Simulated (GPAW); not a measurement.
# Ba2LaTaO6 (R-3): the La L₃ absorption edge, part 2 of 3

Aim: the near-edge shape at the La L₃ edge of Ba2LaTaO6 (R-3), and what the core hole does to it.

GPAW 26.7.0; X-ray absorption from dipole matrix elements to empty bands, plane-wave PAW LDA.

So far. Step 2 (The field without a hole): The mesh shows a gap of 3.44 eV, so the hole is first treated in a charged cell, without the excited electron. Step 3 (Spectrum without a core hole, La atom 2): Main maxima below 30 eV (height): 6.2 eV (1.91) and 21.4 eV (0.58). At an L edge the dipole rule selects empty d (and weakly s) states on the absorber, and the strong line at the onset measures the empty part of its d band.

## Step 4: Reference energy of the cell

Level of this step: plane-wave PAW DFT, LDA, self-consistent field (GPAW).

The photon energy needs a difference of total energies, so the cell and mesh of the coming hole run are first run without a hole.

Input file scf.py:

```python
import numpy as np
from ase import Atoms
from ase.parallel import parprint, paropen
from gpaw import GPAW, PW, FermiDirac, Mixer, MixerDif, setup_paths
from gpaw.test import gen
setup_paths.insert(0, '.')
gen('La', name='nch2p', xcname='LDA', corehole=(2, 1, 0), write_xml=True)
from gpaw.mpi import world
world.barrier()

atoms = Atoms('TaLaBa2O6',
    cell=[[0, -3.57979794, 4.98336568],
     [3.10019595, 1.78989897, 4.98336568],
     [-3.10019595, 1.78989897, 4.98336568]],
    scaled_positions=[[0.5, 0.5, 0.5],
     [0, 0, 0],
     [0.252324, 0.252324, 0.252324],
     [0.747676, 0.747676, 0.747676],
     [0.276797, 0.785584, 0.670895],
     [0.785584, 0.670895, 0.276797],
     [0.670895, 0.276797, 0.785584],
     [0.214416, 0.329105, 0.723203],
     [0.723203, 0.214416, 0.329105],
     [0.329105, 0.723203, 0.214416]],
    pbc=True)
atoms.calc = calc = GPAW(legacy_gpaw=True, mode=PW(500, force_complex_dtype=True), xc='LDA', setups={1: 'nch2p'},
    kpts={'size': (4, 4, 4), 'gamma': True}, occupations=FermiDirac(0.02),
    charge=0, mixer=Mixer(0.1, 5, 50), maxiter=150,
    convergence={'density': 0.0001, 'eigenstates': 1e-6}, txt='scf.txt')
energy = atoms.get_potential_energy() + calc.get_reference_energy()
ef = calc.get_fermi_level()
out = dict(energy=energy, fermi=ef, forces=atoms.get_forces().tolist())
parprint(f'all-electron energy {energy:.4f} eV, Fermi level {ef:.4f} eV')
ev = np.array([[calc.get_eigenvalues(k, s) for k in range(len(calc.get_ibz_k_points()))] for s in range(calc.get_number_of_spins())])
out['homo'], out['lumo'], out['counts'] = ev[ev < ef].max(), ev[ev > ef].min(), sorted(set((ev < ef).sum((0, 2)).tolist()))
out['filled'] = (ev[:, 0] < ef).sum(1).tolist()
import json
with paropen('out.json', 'w') as f:
    json.dump(out, f)
```

The run is started by

```sh
> OMP_NUM_THREADS=1 mpirun -n 4 gpaw python scf.py
```

Numbers of over 12 decimals in the logs are rounded to 6 here.

Output:

```text
Input parameters:
  convergence: {density: 0.0001,
                eigenstates: 1e-06}
  kpts: {gamma: True,
         size: (4, 4, 4)}
  maxiter: 150
  mixer: {backend: pulay,
          beta: 0.1,
          method: separate,
          nmaxold: 5,
          weight: 50}
  mode: {ecut: 500.0,
         force_complex_dtype: True,
         name: pw}
  occupations: {fixmagmom: False,
                name: fermi-dirac,
[...]
6s(2) :    -0.140036     1.051500
5p(6) :    -0.826369     1.094764
*p    :     0.173631
5d(1) :    -0.117867     0.994321
*d    :     0.882133
--------------------------------

Diagonalizing with gridspacing h=0.050

state   all-electron     PAW
-------------------------------
5s:      -1.434450    -1.435315
5p:      -0.826369    -0.827266
5d:      -0.117867    -0.118176
*f:                    0.054381
-------------------------------
all-electron energy -1109217.9119 eV, Fermi level 7.2926 eV
[key lines of the parts left out:]
Converged after 16 iterations.
Dipole moment: (-0.000000, 0.000000, -0.000000) |e|*Ang
Free energy:    -84.910332
Fermi level: 7.29258
```

Elapsed: 30 s, on 4 MPI ranks of AMD EPYC 9R14 (Zen 4), shared host; peak memory 0.3 GiB.

Reference energy: -1109217.912 eV with the cores included.

## Step 5: Spectrum with FCH, La atom 2

The holes are 6.1 Å apart. In GPAW the data set carries the hole's charge, so charge=0 means a charged cell and charge=-1 a neutral one. The excited electron is left out and a uniform background balances the charge. After the field has converged, empty bands are computed with the density fixed and the dipole matrix elements are summed.

Input file xas.py:

```python
import numpy as np
from ase import Atoms
from ase.parallel import parprint, paropen
from gpaw import GPAW, PW, FermiDirac, Mixer, MixerDif, setup_paths
from gpaw.test import gen
setup_paths.insert(0, '.')
gen('La', name='fch2p', xcname='LDA', corehole=(2, 1, 1), write_xml=True)
from gpaw.mpi import world
world.barrier()

atoms = Atoms('TaLaBa2O6',
    cell=[[0, -3.57979794, 4.98336568],
     [3.10019595, 1.78989897, 4.98336568],
     [-3.10019595, 1.78989897, 4.98336568]],
    scaled_positions=[[0.5, 0.5, 0.5],
     [0, 0, 0],
     [0.252324, 0.252324, 0.252324],
     [0.747676, 0.747676, 0.747676],
     [0.276797, 0.785584, 0.670895],
     [0.785584, 0.670895, 0.276797],
     [0.670895, 0.276797, 0.785584],
     [0.214416, 0.329105, 0.723203],
     [0.723203, 0.214416, 0.329105],
     [0.329105, 0.723203, 0.214416]],
    pbc=True)
atoms.calc = calc = GPAW(legacy_gpaw=True, mode=PW(500, force_complex_dtype=True), xc='LDA', setups={1: 'fch2p'},
    kpts={'size': (4, 4, 4), 'gamma': True}, occupations=FermiDirac(0.02),
    charge=0, mixer=Mixer(0.1, 5, 50), maxiter=150,
    convergence={'density': 0.0001, 'eigenstates': 1e-6}, txt='scf.txt')
energy = atoms.get_potential_energy() + calc.get_reference_energy()
ef = calc.get_fermi_level()
out = dict(energy=energy, fermi=ef, forces=atoms.get_forces().tolist())
parprint(f'all-electron energy {energy:.4f} eV, Fermi level {ef:.4f} eV')
ev = np.array([[calc.get_eigenvalues(k, s) for k in range(len(calc.get_ibz_k_points()))] for s in range(calc.get_number_of_spins())])
out['homo'], out['lumo'], out['counts'] = ev[ev < ef].max(), ev[ev > ef].min(), sorted(set((ev < ef).sum((0, 2)).tolist()))
out['filled'] = (ev[:, 0] < ef).sum(1).tolist()

from ase.units import Ha
from gpaw.xas import dipole_matrix_elements
nb = int(calc.get_number_of_electrons() / 2) + 112
top, nb = nb, nb + 8 + nb // 12
nscf = calc.fixed_density(kpts={'size': (4, 4, 4), 'gamma': True}, nbands=nb,
    convergence={'bands': top, 'eigenstates': 5e-3}, maxiter=60, txt='nscf.txt')
cell = atoms.cell.array
ops = [cell.T @ U.T @ np.linalg.inv(cell.T) for U in nscf.wfs.kd.symmetry.op_scc]
filled = [40]  # bands filled in the ground state, by spin
E = np.arange(-6, 34, 0.1)
fwhm = np.interp(E, [4, 25], [3.41, 3.5])
Y, X, zero, highest = 0, 0, 1e9, 1e9
for spin in range(nscf.get_number_of_spins()):
    wfs = nscf.wfs
    mine = wfs.bd.get_slice()  # this rank's bands
    A = dipole_matrix_elements(wfs.setups[1])
    eps = np.zeros((wfs.kd.nibzkpts, nb))
    d = np.zeros((3, A.shape[1], wfs.kd.nibzkpts, nb), complex)
    for kpt in wfs.kpt_u:
        if kpt.s == spin and 1 in kpt.P_ani:
            eps[kpt.k, mine] = kpt.eps_n * Ha
            d[:, :, kpt.k, mine] = (kpt.weight * wfs.nspins / 2) ** 0.5 * np.inner(A, kpt.P_ani[1])
    world.sum(eps)
    world.sum(d)
    T = np.einsum('amkn,bmkn->abkn', d, d.conj()).real
    T = sum(np.einsum('ai,ijkn,bj->abkn', R, T, R) for R in ops) / len(ops)
    empty = np.ones_like(eps, bool) & (np.arange(nb) >= filled[spin])
    zero, highest = min(zero, eps[empty].min()), min(highest, eps[:, top - 1].min())
    lines = [(eps, T, empty)] if spin == 0 else lines + [(eps, T, empty)]
for eps, T, empty in lines:
    f = np.einsum('aakn->akn', T).reshape(3, -1)
    x = eps.ravel() - zero
    w = np.interp(x, E, fwhm) / 2.35482
    g = np.exp(-0.5 * ((E[:, None] - x) / w) ** 2) / (w * (2 * np.pi) ** 0.5)
    Y = Y + (f * empty.ravel()) @ g.T
    X = X + (f * ~empty.ravel()) @ g.T
out.update(E=E.round(2).tolist(), xas=Y.tolist(), xes=X.tolist(), zero=zero, valid=highest - zero, nk=len(eps), nb=nb)
for i in range(0, len(E), 10):
    parprint(f'{E[i]:7.2f}', *(f'{v:10.3e}' for v in Y[:, i]))
import json
with paropen('out.json', 'w') as f:
    json.dump(out, f)
```

The run is started by

```sh
> OMP_NUM_THREADS=1 mpirun -n 4 gpaw python xas.py
```

Output:

```text
Input parameters:
  convergence: {density: 0.0001,
                eigenstates: 1e-06}
  kpts: {gamma: True,
         size: (4, 4, 4)}
  maxiter: 150
  mixer: {backend: pulay,
          beta: 0.1,
          method: separate,
          nmaxold: 5,
          weight: 50}
  mode: {ecut: 500.0,
         force_complex_dtype: True,
         name: pw}
  occupations: {fixmagmom: False,
                name: fermi-dirac,
                width: 0.02}
  setups: {1: fch2p}

Initialize ...

[... PAW data sets ...]

Reference energy: -1103527.333117  # eV

Spin-paired calculation

[... convergence settings ...]
Symmetries present (total): 2
  [... symmetry matrices ...]

64 k-points: 4 x 4 x 4 Monkhorst-Pack grid + [1/8,1/8,1/8]
36 k-points in the irreducible part of the Brillouin zone
       k-points in crystal coordinates                weights
   0:     0.00000000    0.00000000    0.00000000          1/64
   1:     0.00000000    0.00000000    0.25000000          2/64
   2:     0.00000000    0.00000000    0.50000000          1/64
   3:     0.00000000    0.25000000   -0.25000000          2/64
   4:     0.00000000    0.25000000    0.00000000          2/64
   5:     0.00000000    0.25000000    0.25000000          2/64
   6:     0.00000000    0.25000000    0.50000000          2/64
   7:     0.00000000    0.50000000    0.00000000          1/64
   8:     0.00000000    0.50000000    0.25000000          2/64
   9:     0.00000000    0.50000000    0.50000000          1/64
          ...
  35:     0.50000000    0.50000000    0.50000000          1/64

Wave functions: Plane wave expansion
  Cutoff energy: 500.000 eV
  Number of coefficients (min, max): 4194, 4228
  Pulay-stress correction: 0.000000 eV/Ang^3 (de/decut=0.000000)
  Using FFTW library
  Wavefunction extrapolation:
    Improved wavefunction reuse through dual PAW basis

Occupation numbers: Fermi-Dirac:
  width: 0.0200  # eV

Eigensolver
   Davidson(niter=2)

Densities:
  Coarse grid: 32*32*32 grid
  Fine grid: 64*64*64 grid
  Total Charge: 1.000000

Density mixing:
  Method: separate
  Backend: pulay
  Linear mixing parameter: 0.1
  old densities: 5
  Width of damping distribution: 1.1
  Damping of long wavelength oscillations: 50

[... Hamiltonian set-up ...]
Number of atoms: 10
Number of atomic orbitals: 57
Number of bands in calculation: 52
Number of valence electrons: 80
Bands to converge: occupied

... initialized

Initializing position-dependent things.

Density initialized from atomic densities
Creating initial wave functions:
  52 bands from LCAO basis set

            Ba

              O
        O     O
            Ta
          O     O
          O

            Ba

            La

Atomic positions and initial magnetic moments

Positions:
   0 Ta     0.000000    0.000000    7.475049    ( 0.0000,  0.0000,  0.0000)
   1 La     0.000000    0.000000    0.000000    ( 0.0000,  0.0000,  0.0000)
   2 Ba     0.000000   -0.000000    3.772268    ( 0.0000,  0.0000,  0.0000)
   3 Ba     0.000000    0.000000   11.177829    ( 0.0000,  0.0000,  0.0000)
   4 O      0.355558    1.616073    8.637548    ( 0.0000,  0.0000,  0.0000)
   5 O      1.221781   -1.115959    8.637548    ( 0.0000,  0.0000,  0.0000)
   6 O     -1.577339   -0.500114    8.637548    ( 0.0000,  0.0000,  0.0000)
   7 O     -1.221781    1.115959    6.312549    ( 0.0000,  0.0000,  0.0000)
   8 O     -0.355558   -1.616073    6.312549    ( 0.0000,  0.0000,  0.0000)
   9 O      1.577339    0.500114    6.312549    ( 0.0000,  0.0000,  0.0000)

Unit cell:
           periodic     x           y           z      points  spacing
  1. axis:    yes    0.000000   -3.579798    4.983366    32     0.1579
  2. axis:    yes    3.100196    1.789899    4.983366    32     0.1579
  3. axis:    yes   -3.100196    1.789899    4.983366    32     0.1579

  Lengths:   6.135869   6.135869   6.135869
  Angles:   60.696942  60.696942  60.696942

Effective grid spacing dv^(1/3) = 0.1717

iter:   1  -115.471565
iter:   2  -109.168435   -0.73  -0.87
iter:   3  -104.305586   -0.34  -1.00
iter:   4  -104.255741   -1.54  -1.34
iter:   5  -104.043520   -1.63  -1.47
iter:   6  -104.110436   -1.60  -1.91
iter:   7  -103.995527   -2.57  -1.96
iter:   8  -104.008284   -3.21  -2.36
iter:   9  -103.989822c  -2.94  -2.33
iter:  10  -103.990155c  -4.15  -3.04
iter:  11  -103.990149c  -5.02  -3.10
iter:  12  -103.989952c  -4.74  -3.11
iter:  13  -103.989910c  -5.96  -3.23
iter:  14  -103.989830c  -5.29  -3.31
iter:  15  -103.989775c  -5.53  -3.49
iter:  16  -103.989765c  -6.46c -3.74
iter:  17  -103.989764c  -7.21c -3.89
iter:  18  -103.989764c  -6.61c -3.95
iter:  19  -103.989764c  -7.69c -4.41c

Converged after 19 iterations.

Dipole moment: (-0.000000, 0.000000, -0.000000) |e|*Ang

Energy contributions relative to reference atoms: (reference = -1103527.333117)

Kinetic:        -13.545678
Potential:      -17.811922
External:        +0.000000
XC:             -72.480115
Entropy (-ST):   -0.000000
Local:           -0.152048
SIC:             +0.000000
--------------------------
Free energy:   -103.989764
Extrapolated:  -103.989764

Showing only first 2 kpts
 Kpt  Band  Eigenvalues  Occupancy
  0    38      6.28727    2.00000
  0    39      6.28727    2.00000
  0    40      9.14202    0.00000
  0    41      9.22995    0.00000

  1    38      6.28617    2.00000
  1    39      6.37708    2.00000
  1    40      9.61519    0.00000
[...]
Fermi level: 7.13139

Gap: 2.670 eV
Transition (v -> c):
  (s=0, k=9, n=39, [0.00, 0.50, 0.50]) -> (s=0, k=0, n=40, [0.00, 0.00, 0.00])
Direct/indirect transitions are different
Direct gap: 2.794 eV
Transition at: (s=0, k=33, n=39, [0.50, 0.50, 0.00])

Forces in eV/Ang:
  0 Ta    0.00000    0.00000    0.00000
  1 La    0.00000    0.00000    0.00000
  2 Ba    0.00001   -0.00000    0.03009
  3 Ba   -0.00001    0.00000   -0.03009
  4 O    -0.34718    0.73067    0.46376
  5 O     0.80637   -0.06469    0.46374
  6 O    -0.45919   -0.66597    0.46376
  7 O    -0.80637    0.06469   -0.46374
  8 O     0.34718   -0.73067   -0.46376
  9 O     0.45919    0.66597   -0.46376
Scalar-relativistic atomic LDA calculation for La (Lanthanum, Z=57)
Core hole in 2p state (2p occupation: 5.0)
900 radial gridpoints.
|------------------------------------------------|
|------------------------------------------------|
[... the atom generator's iteration count ...]

Energy contributions:
-------------------------
Kinetic:    +8748.843728
XC:          -189.860018
Potential: -16835.740279
-------------------------
Total:      -8276.756569

state      eigenvalue         ekin         rmax
-----------------------------------------------
1s^2.0 : -1430.090870  1825.605778        0.016
2s^2.0 :  -232.008666   390.335700        0.091
2p^5.0 :  -209.409631   363.783793        0.073
3s^2.0 :   -50.721134   118.184554        0.258
3p^6.0 :   -43.365988   109.424064        0.252
3d^10.0:   -32.759071   101.569137        0.205
4s^2.0 :   -10.742130    36.575866        0.598
4p^6.0 :    -8.291415    32.203369        0.622
4d^10.0:    -4.700273    25.923148        0.649
5s^2.0 :    -1.901609     8.690369        1.359
5p^6.0 :    -1.249815     6.677963        1.511
5d^1.0 :    -0.432767     3.325229        1.975
6s^2.0 :    -0.367734     1.529888        3.343
-----------------------------------------------
(units: Bohr and Hartree)

Generating PAW setup
Kinetic energy of the core from tauc = 9023.334183446228
Cutoffs:
rc(s)=2.300
rc(p)=2.000
rc(d)=1.900
rc(vbar)=1.710
rc(comp)=1.900
rc(nct)=2.300

Kinetic energy of the core states: 8685.010208
Charge: 1.0
Core electrons: 45.0
Valence electrons: 11.0
Pseudo-core charge: 0.181409
Shape function alpha=2.770
Pseudo-electron charge 12.637474
state    eigenvalue         norm
--------------------------------
5s(2) :    -1.901609     1.384701
6s(2) :    -0.367734     1.058792
5p(6) :    -1.249815     1.095522
*p    :    -0.249815
5d(1) :    -0.432767     0.995948
*d    :     0.567233
--------------------------------

Diagonalizing with gridspacing h=0.050

state   all-electron     PAW
-------------------------------
5s:      -1.901609    -1.902574
5p:      -1.249815    -1.250864
5d:      -0.432767    -0.433289
*f:                   -0.052522
-------------------------------
all-electron energy -1103631.3229 eV, Fermi level 7.1314 eV
[...]
31.00  1.722e-06  1.722e-06  1.656e-06
  32.00  1.878e-06  1.878e-06  1.832e-06
  33.00  1.954e-06  1.954e-06  1.930e-06
```

Wall time 82 s (4 MPI ranks); peak memory 0.51 GiB.

The La L₃ spectrum, La atom 2, full core hole (charged cell) (energy from the lowest empty level; intensity scaled to a mean of 1 over the first 20 eV; polarised curves are means over the symmetry-equivalent atoms):

```
E (eV)  isotropic  ε ⊥ c  ε ∥ c
  -2.0       0.20   0.20   0.21
  -1.5       0.38   0.37   0.40
  -1.0       0.64   0.63   0.66
  -0.5       0.97   0.96   1.00
   0.0       1.34   1.32   1.37
   0.5       1.68   1.67   1.71
   1.0       1.94   1.93   1.96
   1.5       2.08   2.08   2.08
   2.0       2.13   2.13   2.12
   2.5       2.12   2.13   2.10
   3.0       2.11   2.12   2.08
   3.5       2.12   2.14   2.09
   4.0       2.14   2.16   2.10
   4.5       2.13   2.14   2.09
   5.0       2.04   2.06   2.01
   5.5       1.87   1.89   1.84
   6.0       1.63   1.64   1.60
   6.5       1.36   1.37   1.33
   7.0       1.10   1.11   1.07
   7.5       0.88   0.89   0.86
   8.0       0.71   0.72   0.70
   8.5       0.59   0.59   0.58
   9.0       0.50   0.50   0.50
   9.5       0.43   0.42   0.44
  10.0       0.39   0.38   0.41
  10.5       0.37   0.36   0.40
  11.0       0.37   0.36   0.41
  11.5       0.40   0.38   0.43
  12.0       0.43   0.41   0.46
  12.5       0.47   0.45   0.50
  13.0       0.49   0.48   0.52
  13.5       0.51   0.50   0.53
  14.0       0.52   0.51   0.52
  14.5       0.51   0.51   0.51
  15.0       0.50   0.51   0.49
  15.5       0.50   0.50   0.48
  16.0       0.49   0.50   0.48
  16.5       0.50   0.50   0.48
  17.0       0.50   0.50   0.49
  17.5       0.50   0.51   0.50
  18.0       0.51   0.51   0.51
  18.5       0.51   0.50   0.51
  19.0       0.51   0.50   0.51
  19.5       0.50   0.50   0.51
  20.0       0.50   0.50   0.51
  20.5       0.51   0.51   0.51
  21.0       0.51   0.51   0.51
  21.5       0.52   0.52   0.52
  22.0       0.52   0.52   0.52
  22.5       0.52   0.52   0.52
  23.0       0.51   0.51   0.51
  23.5       0.50   0.49   0.50
  24.0       0.48   0.47   0.48
  24.5       0.45   0.45   0.46
  25.0       0.44   0.43   0.45
  25.5       0.42   0.42   0.44
  26.0       0.42   0.41   0.43
  26.5       0.42   0.41   0.44
  27.0       0.43   0.43   0.45
  27.5       0.46   0.45   0.47
  28.0       0.49   0.48   0.49
  28.5       0.52   0.53   0.52
  29.0       0.57   0.57   0.56
  29.5       0.62   0.62   0.60
  30.0       0.66   0.67   0.64
  30.5       0.71   0.72   0.69
  31.0       0.76   0.77   0.74
  31.5       0.80   0.81   0.78
  32.0       0.83   0.84   0.82
```

Main maxima below 30 eV (height): 4.2 eV (2.14) and 22.2 eV (0.52). 

## Step 6: Excitation energy, La atom 2

With the excited electron kept in the cell the system stays neutral, and the energy difference is an excitation energy by itself. In a small cell that electron takes up a good share of the lowest empty band, or all of one, which shifts the value from the true onset.

Changed against the first core-hole run: core hole to XCH, with the smearing that suits a partly filled band.

scf.py, as its differences from that of step 4:

```diff
@@ -6,3 +6,3 @@
 setup_paths.insert(0, '.')
-gen('La', name='nch2p', xcname='LDA', corehole=(2, 1, 0), write_xml=True)
+gen('La', name='fch2p', xcname='LDA', corehole=(2, 1, 1), write_xml=True)
 from gpaw.mpi import world
@@ -25,5 +25,5 @@
     pbc=True)
-atoms.calc = calc = GPAW(legacy_gpaw=True, mode=PW(500, force_complex_dtype=True), xc='LDA', setups={1: 'nch2p'},
-    kpts={'size': (4, 4, 4), 'gamma': True}, occupations=FermiDirac(0.02),
-    charge=0, mixer=Mixer(0.1, 5, 50), maxiter=150,
+atoms.calc = calc = GPAW(legacy_gpaw=True, mode=PW(500, force_complex_dtype=True), xc='LDA', setups={1: 'fch2p'},
+    kpts={'size': (4, 4, 4), 'gamma': True}, occupations=FermiDirac(0.04),
+    charge=-1, mixer=Mixer(0.1, 5, 50), maxiter=150,
     convergence={'density': 0.0001, 'eigenstates': 1e-6}, txt='scf.txt')
```

The run is started by

```sh
> OMP_NUM_THREADS=1 mpirun -n 4 gpaw python scf.py
```

Output:

```text
Input parameters:
  charge: -1
  convergence: {density: 0.0001,
                eigenstates: 1e-06}
  kpts: {gamma: True,
         size: (4, 4, 4)}
  maxiter: 150
  mixer: {backend: pulay,
          beta: 0.1,
          method: separate,
          nmaxold: 5,
          weight: 50}
  mode: {ecut: 500.0,
         force_complex_dtype: True,
         name: pw}
  occupations: {fixmagmom: False,
[...]
6s(2) :    -0.367734     1.058792
5p(6) :    -1.249815     1.095522
*p    :    -0.249815
5d(1) :    -0.432767     0.995948
*d    :     0.567233
--------------------------------

Diagonalizing with gridspacing h=0.050

state   all-electron     PAW
-------------------------------
5s:      -1.901609    -1.902574
5p:      -1.249815    -1.250864
5d:      -0.432767    -0.433289
*f:                   -0.052522
-------------------------------
all-electron energy -1103621.6568 eV, Fermi level 10.0395 eV
[key lines of the parts left out:]
Converged after 16 iterations.
Dipole moment: (-0.000000, 0.000000, -0.000000) |e|*Ang
Free energy:    -94.336222
Fermi level: 10.03952
```

It took 31 s on 4 MPI ranks; peak memory 0.31 GiB.

(Part 2 of 3 ends here.)

[Banner, clock and machine lines of the logs are left out without a mark of their own.]

[Logs are printed without paths, hosts, clocks, repeated set-up lines and the standing remarks that a program may print on its own settings, such as how far it seeks lower states.]

[Hosts, paths, dates, database ids (printed as entryN), source tags and the programs' standing remarks are cut or masked in the printed files.]

[Lists of maxima count a maximum above −3 eV only where it reaches 4 % of the highest in the window and stands out from its surroundings by 2 % of it (1.5 % where it reaches 55 %); shoulders and weaker maxima are passed over, and of the rest the first, up to two pre-edge ones and the few strongest are named.]
